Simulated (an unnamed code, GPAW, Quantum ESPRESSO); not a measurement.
# Graphene with a vacancy in every 18 sites: bands and core levels, part 5 of 8

Wanted: the XPS lines and the band structure of graphene with a vacancy in every 18 sites.

unnamed code, Quantum ESPRESSO 7.5 and GPAW 26.7.0; DFT, PBE, plane-wave PAW, default files, scalar-relativistic (the session's first sound run).

So far, work function, upper face (eV): step 2 (the plain sheet) 4.25; step 3 (relaxation) 4.72; step 4 (bands, DOS and potential) 4.72.

## (5) The same cell in Quantum ESPRESSO

This step: DFT, PBE, plane waves, ultrasoft GBRV pseudopotentials, scalar-relativistic (Quantum ESPRESSO 7.5).

The main run's cell is run in Quantum ESPRESSO, with other potentials, to see which digits hang on the program.

The input, scf.in:

```
&control
  calculation = 'scf'
  prefix = 'pes'
  outdir = './tmp'
  pseudo_dir = './pp'
  tprnfor = .true.
  tefield = .true.
  dipfield = .true.
/
&system
  ibrav = 0
  nat = 17
  ntyp = 2
  ecutwfc = 40.0
  ecutrho = 200.0
  occupations = 'smearing'
  nbnd = 49
  smearing = 'fd'
  degauss = 0.0022
  nspin = 2
  starting_magnetization(1) = 0.075
  edir = 3
  emaxpos = 0.98
  eopreg = 0.04
  eamp = 0.0
/
&electrons
  conv_thr = 1e-07
  mixing_beta = 0.3
  electron_maxstep = 120
  mixing_mode = 'local-TF'
/
ATOMIC_SPECIES
C 12.0110 c_pbe_v1.2.uspp.F.UPF
C1 12.0110 c_pbe_v1.2.uspp.F.UPF
CELL_PARAMETERS angstrom
 7.401000000 0.000000000 0.000000000
 -3.700500000 6.409454013 0.000000000
 0.000000000 0.000000000 14.043194555
ATOMIC_POSITIONS crystal
C 0.440948246 0.881126687 0.500215331
C1 0.111748069 0.223195572 0.500263416
C 0.785760815 0.226277594 0.499981564
C 0.886014943 0.109804938 0.500201441
C 0.440898794 0.226618180 0.500508641
C 0.557489610 0.443209589 0.500362839
C1 0.110028680 0.888412897 0.500244694
C1 0.778941448 0.557363518 0.500247363
C 0.224227125 0.781163838 0.500191204
C1 0.778947949 0.888366708 0.500255405
C1 0.889327253 0.778055149 0.500243037
C1 0.222533732 0.444672011 0.500265882
C 0.557497599 0.781081777 0.500281217
C1 0.444034583 0.555414624 0.500318270
C1 0.111795036 0.555405561 0.500195343
C 0.224191462 0.109878416 0.500319615
C 0.886033137 0.443009203 0.500153917
K_POINTS automatic
6 6 1 0 0 0
```

Launch:

```
$ OMP_NUM_THREADS=1 mpirun -n 8 pw.x -nk 4 -in scf.in > scf.out
```

The program printed:

```text
Program PWSCF v.7.5 starts

     This program is part of the open-source Quantum ESPRESSO suite
     for quantum simulation of materials; please cite
         "P. Giannozzi et al., J. Phys.:Condens. Matter 21 395502 (2009);
         "P. Giannozzi et al., J. Phys.:Condens. Matter 29 465901 (2017);
         "P. Giannozzi et al., J. Chem. Phys. 152 154105 (2020);
          URL
     in publications or presentations arising from this work. More details at

     Parallel version (MPI & OpenMP), running on       8 processor cores
     Number of MPI processes:                 8
     Threads/MPI process:                     1

     MPI processes distributed on     1 nodes
     7713 MiB available memory on the printing compute node when the environment starts

     Current dimensions of program PWSCF are:
     Max number of different atomic species (ntypx) = 10
     Max number of k-points (npk) =  40000
     Max angular momentum in pseudopotentials (lmaxx) =  4
     Presently no symmetry can be used with electric field

     K-points division:     npool     =       4
     R & G space division:  proc/nbgrp/npool/nimage =       2
     Subspace diagonalization in iterative solution of the eigenvalue problem:
     a serial algorithm will be used

     Parallelization info
     --------------------
     sticks:   dense  smooth     PW     G-vecs:    dense   smooth      PW
     Min        1356    1080    306               107458    76940   11782
     Max        1357    1081    307               107461    76947   11783
     Sum        2713    2161    613               214919   153887   23565

     Using Slab Decomposition

     bravais-lattice index     =            0
     lattice parameter (alat)  =      13.9859  a.u.
     unit-cell volume          =    4495.4581 (a.u.)^3
     number of atoms/cell      =           17
     number of atomic types    =            2
     number of electrons       =        68.00
     number of Kohn-Sham states=           49
     kinetic-energy cutoff     =      40.0000  Ry
     charge density cutoff     =     200.0000  Ry
     scf convergence threshold =      1.0E-07
     mixing beta               =       0.3000
     number of iterations used =            8  local-TF  mixing
     Exchange-correlation= SLA  PW   PBE  PBE
                           (   1   4   3   4   0   0   0)

     celldm(1)=  13.985863  celldm(2)=   0.000000  celldm(3)=   0.000000
     celldm(4)=   0.000000  celldm(5)=   0.000000  celldm(6)=   0.000000

     crystal axes: (cart. coord. in units of alat)
               a(1) = (   1.000000   0.000000   0.000000 )
               a(2) = (  -0.500000   0.866025   0.000000 )
               a(3) = (   0.000000   0.000000   1.897473 )

     reciprocal axes: (cart. coord. in units 2 pi/alat)
               b(1) = (  1.000000  0.577350 -0.000000 )
               b(2) = (  0.000000  1.154701  0.000000 )
               b(3) = (  0.000000 -0.000000  0.527017 )

     PseudoPot. # 1 for C  read from file:
     ./pp/c_pbe_v1.2.uspp.F.UPF
     Pseudo is Ultrasoft + core correction, Zval =  4.0
     Generated by new atomic code, or converted to UPF format
     Using radial grid of  721 points,  4 beta functions with:
                l(1) =   0
                l(2) =   0
                l(3) =   1
                l(4) =   1
     Q(r) pseudized with  8 coefficients,  rinner =    1.100   1.100   1.100

     PseudoPot. # 2 for C  read from file:
     ./pp/c_pbe_v1.2.uspp.F.UPF
     Pseudo is Ultrasoft + core correction, Zval =  4.0
     Generated by new atomic code, or converted to UPF format
     Using radial grid of  721 points,  4 beta functions with:
                l(1) =   0
                l(2) =   0
                l(3) =   1
                l(4) =   1
     Q(r) pseudized with  8 coefficients,  rinner =    1.100   1.100   1.100

     atomic species   valence    mass     pseudopotential
     C                 4.00    12.01100     C ( 1.00)
     C1                4.00    12.01100     C ( 1.00)

     Starting magnetic structure
     atomic species   magnetization
     C               0.075
     C1              0.000

     No symmetry found

   Cartesian axes

     site n.     atom                  positions (alat units)
         1        C      tau(   1) = (   0.0003849   0.7630781   0.9491449  )
         2        C1     tau(   2) = (   0.0001503   0.1932930   0.9492361  )
         3        C      tau(   3) = (   0.6726220   0.1959621   0.9487013  )
         4        C      tau(   4) = (   0.8311125   0.0950939   0.9491185  )
         5        C      tau(   5) = (   0.3275897   0.1962571   0.9497014  )
         6        C      tau(   6) = (   0.3358848   0.3838308   0.9494248  )
         7        C1     tau(   7) = (  -0.3341778   0.7693881   0.9492006  )
         8        C1     tau(   8) = (   0.5002597   0.4826910   0.9492057  )
         9        C      tau(   9) = (  -0.1663548   0.6765077   0.9490991  )
        10        C1     tau(  10) = (   0.3347646   0.7693481   0.9492209  )
        11        C1     tau(  11) = (   0.5002997   0.6738155   0.9491974  )
        12        C1     tau(  12) = (   0.0001977   0.3850973   0.9492408  )
        13        C      tau(  13) = (   0.1669567   0.6764367   0.9492699  )
        14        C1     tau(  14) = (   0.1663273   0.4810032   0.9493402  )
        15        C1     tau(  15) = (  -0.1659077   0.4809953   0.9491069  )
        16        C      tau(  16) = (   0.1692523   0.0951575   0.9493428  )
        17        C      tau(  17) = (   0.6645285   0.3836572   0.9490283  )

     number of k points=    20  Fermi-Dirac smearing, width (Ry)=  0.0022
                       cart. coord. in units 2pi/alat
        k(    1) = (   0.0000000   0.0000000   0.0000000), wk =   0.0277778
        k(    2) = (   0.0000000   0.1924501   0.0000000), wk =   0.0555556
        k(    3) = (   0.0000000   0.3849002   0.0000000), wk =   0.0555556
        k(    4) = (   0.0000000  -0.5773503   0.0000000), wk =   0.0277778
        k(    5) = (   0.1666667   0.0962250   0.0000000), wk =   0.0555556
        k(    6) = (   0.1666667   0.2886751   0.0000000), wk =   0.0555556
        k(    7) = (   0.1666667   0.4811252   0.0000000), wk =   0.0555556
        k(    8) = (   0.1666667  -0.4811252   0.0000000), wk =   0.0555556
        k(    9) = (   0.1666667  -0.2886751   0.0000000), wk =   0.0555556
        k(   10) = (   0.1666667  -0.0962250   0.0000000), wk =   0.0555556
        k(   11) = (   0.3333333   0.1924501   0.0000000), wk =   0.0555556
[...]
2.8348   2.8363   2.8793   3.0181   3.4265   3.4278   5.0347   5.0350
     5.0819

          k = 0.0000 0.1925 0.0000 ( 19179 PWs)   bands (ev):

   -21.1939 -19.5763 -19.1888 -18.8576 -18.3426 -18.1485 -16.7899 -15.3401
   -14.6500 -13.9240 -13.2939 -12.7662 -12.2712 -11.7025 -11.6772 -11.0342
   -10.1016 -10.0986  -9.2538  -8.3814  -8.1171  -7.9721  -7.5571  -7.3307
    -6.9307  -6.6198  -6.4186  -6.1565  -6.1064  -6.0103  -5.7625  -4.6000
    -2.8214  -2.1049  -1.7252  -1.5416  -1.0167   0.2285   1.6510   1.7303
     2.2878   2.5378   2.9790   3.2078   3.8992   4.0200   4.3074   4.5910
     4.6569

          k = 0.0000 0.3849 0.0000 ( 19174 PWs)   bands (ev):

   -21.0087 -20.1315 -19.3922 -18.9264 -17.7490 -17.4024 -16.4551 -16.1925
   -15.1853 -13.9413 -13.5877 -13.2185 -12.4914 -11.0494 -10.9986 -10.7192
    -9.6564  -9.2460  -9.0235  -8.9448  -8.6390  -8.2218  -7.9939  -7.5541
    -7.1656  -7.0528  -6.7046  -6.2604  -5.5731  -5.3507  -5.0382  -4.3424
[...]
4.4087

          k = 0.0000-0.5774 0.0000 ( 19250 PWs)   bands (ev):

[...]
4.2832

          k = 0.1667 0.0962 0.0000 ( 19179 PWs)   bands (ev):

[...]
4.6571

          k = 0.1667 0.2887 0.0000 ( 19216 PWs)   bands (ev):

[...]
4.6147

          k = 0.1667 0.4811 0.0000 ( 19211 PWs)   bands (ev):

[...]
4.2676

          k = 0.1667-0.4811 0.0000 ( 19211 PWs)   bands (ev):

[...]
4.2678

          k = 0.1667-0.2887 0.0000 ( 19216 PWs)   bands (ev):

[...]
4.6148

          k = 0.1667-0.0962 0.0000 ( 19179 PWs)   bands (ev):

[...]
4.6570

          k = 0.3333 0.1925 0.0000 ( 19174 PWs)   bands (ev):

[...]
4.4088

          k = 0.3333 0.3849 0.0000 ( 19211 PWs)   bands (ev):

[...]
4.2677

          k = 0.3333 0.5774 0.0000 ( 19212 PWs)   bands (ev):

[...]
4.0625

          k = 0.3333-0.3849 0.0000 ( 19211 PWs)   bands (ev):

[...]
4.2677

          k = 0.3333-0.1925 0.0000 ( 19174 PWs)   bands (ev):

[...]
4.4087

          k = 0.3333 0.0000 0.0000 ( 19216 PWs)   bands (ev):

[...]
4.6147

          k =-0.5000-0.2887 0.0000 ( 19250 PWs)   bands (ev):

[...]
k =-0.5000-0.0962 0.0000 ( 19211 PWs)   bands (ev):

[...]
k =-0.5000 0.0962 0.0000 ( 19211 PWs)   bands (ev):

[...]
k =-0.5000-0.8660 0.0000 ( 19250 PWs)   bands (ev):

[...]
------ SPIN DOWN ----------

          k = 0.0000 0.0000 0.0000 ( 19115 PWs)   bands (ev):

[...]
k = 0.0000 0.1925 0.0000 ( 19179 PWs)   bands (ev):

[...]
k = 0.0000 0.3849 0.0000 ( 19174 PWs)   bands (ev):

[...]
k = 0.0000-0.5774 0.0000 ( 19250 PWs)   bands (ev):

[...]
k = 0.1667 0.0962 0.0000 ( 19179 PWs)   bands (ev):

[...]
k = 0.1667 0.2887 0.0000 ( 19216 PWs)   bands (ev):

[...]
k = 0.1667 0.4811 0.0000 ( 19211 PWs)   bands (ev):

[...]
k = 0.1667-0.4811 0.0000 ( 19211 PWs)   bands (ev):

[...]
k = 0.1667-0.2887 0.0000 ( 19216 PWs)   bands (ev):

[...]
k = 0.1667-0.0962 0.0000 ( 19179 PWs)   bands (ev):

[...]
k = 0.3333 0.1925 0.0000 ( 19174 PWs)   bands (ev):

[...]
k = 0.3333 0.3849 0.0000 ( 19211 PWs)   bands (ev):

[...]
k = 0.3333 0.5774 0.0000 ( 19212 PWs)   bands (ev):

[...]
4.0690

          k = 0.3333-0.3849 0.0000 ( 19211 PWs)   bands (ev):

[...]
4.2853

          k = 0.3333-0.1925 0.0000 ( 19174 PWs)   bands (ev):

[...]
4.5272

          k = 0.3333 0.0000 0.0000 ( 19216 PWs)   bands (ev):

[...]
4.6983

          k =-0.5000-0.2887 0.0000 ( 19250 PWs)   bands (ev):

[...]
4.3118

          k =-0.5000-0.0962 0.0000 ( 19211 PWs)   bands (ev):

[...]
4.2854

          k =-0.5000 0.0962 0.0000 ( 19211 PWs)   bands (ev):

[...]
-3.8921  -2.1506  -1.6734  -0.9715  -0.0108   0.2348   0.7666   1.7116
     2.2582   2.8605   2.9707   3.1767   3.4546   3.6080   3.7341   4.1980
     4.2852

          k =-0.5000-0.8660 0.0000 ( 19250 PWs)   bands (ev):

   -20.7641 -20.3862 -19.3904 -18.8712 -17.0837 -16.8414 -16.8173 -16.3794
   -15.1825 -14.3694 -13.4019 -13.1678 -12.5680 -10.9662 -10.0921  -9.9435
    -9.8998  -9.4115  -9.0232  -8.6986  -8.3660  -8.3055  -8.0796  -7.7381
    -7.4921  -7.1540  -6.6327  -6.2545  -4.7217  -4.5162  -4.4853  -4.4577
    -4.2776  -2.1734  -1.7470  -0.9003   0.0238   0.5707   0.9771   1.0207
     2.3998   2.5265   3.0529   3.3341   3.4931   3.7663   3.8082   4.2167
     4.3118

     the Fermi energy is    -2.1042 ev

!    total energy              =    -194.75974561 Ry
     estimated scf accuracy    <       0.00000002 Ry
     smearing contrib. (-TS)   =      -0.00128604 Ry
     internal energy E=F+TS    =    -194.75845957 Ry

     The total energy is F=E-TS. E is the sum of the following terms:
     one-electron contribution =   -1167.70857597 Ry
     hartree contribution      =     595.34700323 Ry
     xc contribution           =     -61.18474228 Ry
     ewald contribution        =     438.78785545 Ry
     electric field correction =       0.00000000 Ry

     total magnetization       =     1.10 Bohr mag/cell
     absolute magnetization    =     1.48 Bohr mag/cell

     convergence has been achieved in  31 iterations

     negative rho (up, down):  4.048E-04 3.851E-04

     Forces acting on atoms (cartesian axes, Ry/au):

     atom    1 type  1   force =    -0.00014934    0.00053093    0.00003772
     atom    2 type  2   force =     0.00027252   -0.00130507    0.00002868
     atom    3 type  1   force =    -0.00046006   -0.00037280    0.00026072
     atom    4 type  1   force =     0.00141897    0.00187845   -0.00014107
     atom    5 type  1   force =     0.00037541   -0.00033465   -0.00012582
     atom    6 type  1   force =    -0.00254025    0.00005680   -0.00000619
     atom    7 type  2   force =     0.00085618    0.00066175   -0.00005032
     atom    8 type  2   force =    -0.00003148   -0.00081082    0.00002499
     atom    9 type  1   force =     0.00124297   -0.00227286    0.00006537
     atom   10 type  2   force =    -0.00075973    0.00033869   -0.00000986
     atom   11 type  2   force =     0.00000598    0.00003590    0.00006186
     atom   12 type  2   force =     0.00000595    0.00002810   -0.00004464
     atom   13 type  1   force =    -0.00120181   -0.00224035   -0.00000666
     atom   14 type  2   force =     0.00120564    0.00073983   -0.00002165
     atom   15 type  2   force =    -0.00115738    0.00060118   -0.00000306
     atom   16 type  1   force =    -0.00133929    0.00207415    0.00005042
     atom   17 type  1   force =     0.00225572    0.00039076   -0.00012048

     Total force =     0.006750     Total SCF correction =     0.000292

     XML data file, charge density, pseudopotentials, collected wavefunctions

     Called by init_run:

     Called by electrons:

     Called by c_bands:

     Called by *egterg:

     Called by h_psi:

     General routines

     Parallel routines

=------------------------------------------------------------------------------=
   JOB DONE.
=------------------------------------------------------------------------------=
[key lines of the parts left out:]
Dipole field          0.0000 Ry au,
```

This step gave:

* free energy: -2649.8413 eV
* Fermi energy: -2.104 eV
* absolute magnetization: 1.48 μB
* magnetization: 1.1 μB

The cell carries a net spin moment of 1.10 μB and an absolute one of 1.48 μB.

## (6) Quantum ESPRESSO: planar potential

pp.x writes the bare plus Hartree potential and average.x takes its planar mean, whose flat part in the vacuum is the vacuum level.

The input, pp.in:

```
&inputpp
  prefix = 'pes'
  outdir = './tmp'
  filplot = 'v.dat'
  plot_num = 11
/
```

The input, average.in:

```
1
v.dat
1.0
400
3
3.779
```

Launch:

```
$ OMP_NUM_THREADS=1 pp.x -in pp.in > pp.out
$ OMP_NUM_THREADS=1 average.x < average.in > average.out
```

The program printed:

```text
[banner, memory and clock lines left out]
Program POST-PROC v.7.5 starts

          URL

     ./tmp/pes.save/

     IMPORTANT: XC functional enforced from input :
     Exchange-correlation= PBE
                           (   1   4   3   4   0   0   0)
     Any further DFT definition will be discarded
     Please, verify this is what you really want

     G-vector sticks info

     negative rho (up, down):  4.048E-04 3.851E-04

     Adding external electric field

     Computed dipole along edir(3) :
        Dipole                0.0001 Ry au,          0.0002 Debye
        Dipole field          0.0000 Ry au,

        Potential amp.       -0.0000 Ry
        Total length         25.4763 bohr

     Adding external electric field

     Computed dipole along edir(3) :
        Dipole                0.0001 Ry au,          0.0002 Debye
        Dipole field          0.0000 Ry au,

        Potential amp.       -0.0000 Ry
        Total length         25.4763 bohr

     Calling punch_plot, plot_num =  11

     Adding external electric field

     Computed dipole along edir(3) :
        Dipole                0.0001 Ry au,          0.0002 Debye
        Dipole field          0.0000 Ry au,

        Potential amp.       -0.0000 Ry
        Total length         25.4763 bohr

     Writing data to file  v.dat
     Message from routine chdens:
     namelist plot not found or invalid, exiting
```

Numbers from this step:

```
work function, upper face : 4.689 eV
work function, lower face : 4.689 eV
```

From the Fermi level. The planar mean, electrostatic potential by z:

| z (Å) | planar mean, electrostatic potential (eV) |
| --- | --- |
| 0.0 | 4.69 |
| 0.5 | 4.69 |
| 1.0 | 4.69 |
| 1.5 | 4.69 |
| 2.0 | 4.69 |
| 2.5 | 4.69 |
| 3.0 | 4.69 |
| 3.5 | 4.69 |
| 4.0 | 4.69 |
| 4.5 | 4.68 |
| 5.0 | 4.62 |
| 5.5 | 4.31 |
| 6.0 | 2.57 |
| 6.5 | -7.02 |
| 7.0 | -26.7 |
| 7.5 | -9.17 |
| 8.0 | 2.17 |
| 8.5 | 4.24 |
| 9.0 | 4.61 |
| 9.5 | 4.67 |
| 10.0 | 4.69 |
| 10.5 | 4.69 |
| 11.0 | 4.69 |
| 11.5 | 4.69 |
| 12.0 | 4.69 |
| 12.5 | 4.69 |
| 13.0 | 4.69 |
| 13.5 | 4.69 |
| 14.0 | 4.69 |

(Part 5 of 8 ends here.)

[Logs are printed without paths, hosts, clocks, repeated set-up lines and the standing remarks that a program may print on its own settings, such as how far it seeks lower states.]

[Hosts, paths, dates, database ids (printed as entryN), source tags and the programs' standing remarks are cut or masked in the printed files.]

[Maps of the electrostatic potential energy from the unnamed code leave out the sawtooth potential of an applied field or a dipole correction, so their vacuum need not be flat; work functions include it.]
